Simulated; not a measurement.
# Calculated records

**Cooling Bi6.2O65.6Te28.1 (96 atoms) from the melt by DFT dynamics**

The cell holds 96 atoms: 6 Bi, 63 O and 27 Te. Cell: a = 11.653 Å, b = 11.881 Å, c = 11.598 Å, α = 89.1°, β = 89.3°, γ = 91.6°. 96 atoms (6 Bi, 63 O, 27 Te) packed at random in a cube at 5.85 g/cm^3 and pushed apart as soft spheres, cations and anions kept from their own kind; a start for melting by ab initio MD, not an equilibrated structure. The density is a measured one.; then relaxed.

* method: Kohn-Sham DFT, PBE+D3(BJ), PAW (set soft_2), plane waves (and 1 further level or step)
* program: unnamed code
* settings of one run: cutoff 420 eV, 1×1×1 k-mesh, Fermi-Dirac occupations, smearing width 0.05 eV, threads 32, repeats 1×1×1, PAW set soft 2
* cost: 8 runs, 30 min in all on 1 × NVIDIA GB200 with 32 threads of Arm Neoverse V2, shared host (the runs of this entry)
* notes: One k-point samples the zone, so gaps and level spacings can miss the band edges. The highest filled and lowest empty levels differ by 1.39 eV (at Γ alone); a semilocal functional narrows such gaps, while the missing spin–orbit coupling widens them for these heavy elements, so the errors pull opposite ways. In a disordered cell it changes from sample to sample, and tail or defect levels can set it. Only the Γ point is sampled, in a cell whose shortest periodic width is 12 Å. No spin–orbit coupling is included, so levels derived from the heavy atoms are approximate.
* mean temperature, second half (liquid at 1350 K): 1351 K
* temperature swing, second half (liquid at 1350 K): 93.88 K
* mean pressure, second half (liquid at 1350 K): 2.536 GPa
* slope of the conserved energy against time, by least squares (liquid at 1350 K): -0.4569 meV/atom/ps
* mean temperature, second half (held at 300 K): 292.8 K
* temperature swing, second half (held at 300 K): 27.94 K
* slope of the conserved energy against time, by least squares (held at 300 K): -0.0122 meV/atom/ps
* energy change in the relaxation (cell and atoms relaxed): -38.65 meV/atom
* r.m.s. displacement (cell and atoms relaxed): 0.218 Å
* largest displacement (cell and atoms relaxed): 0.737 Å
* free energy per atom: -3109.7866 eV/atom
* density: 5.905 g/cm³
* pressure: -0.0005925 GPa
* r.m.s. force component: 0.00939 eV/Å
* spacing of highest filled and lowest empty level: 1.386 eV
* wall time of the 8 DFT runs: 30 min

Melting at 1800 K: by the end of the lags followed (0.38 ps), the least mobile element has a mean square displacement of 0.77 Å², too little over such short lags to show that the memory of the start is lost. Liquid at 1350 K: by the end of the lags followed (0.31 ps), the least mobile element has a mean square displacement of 0.47 Å², too little over such short lags to show that the memory of the start is lost.

[Hosts, paths, dates, database ids (printed as entryN), source tags and the programs' standing remarks are cut or masked in the printed files.]
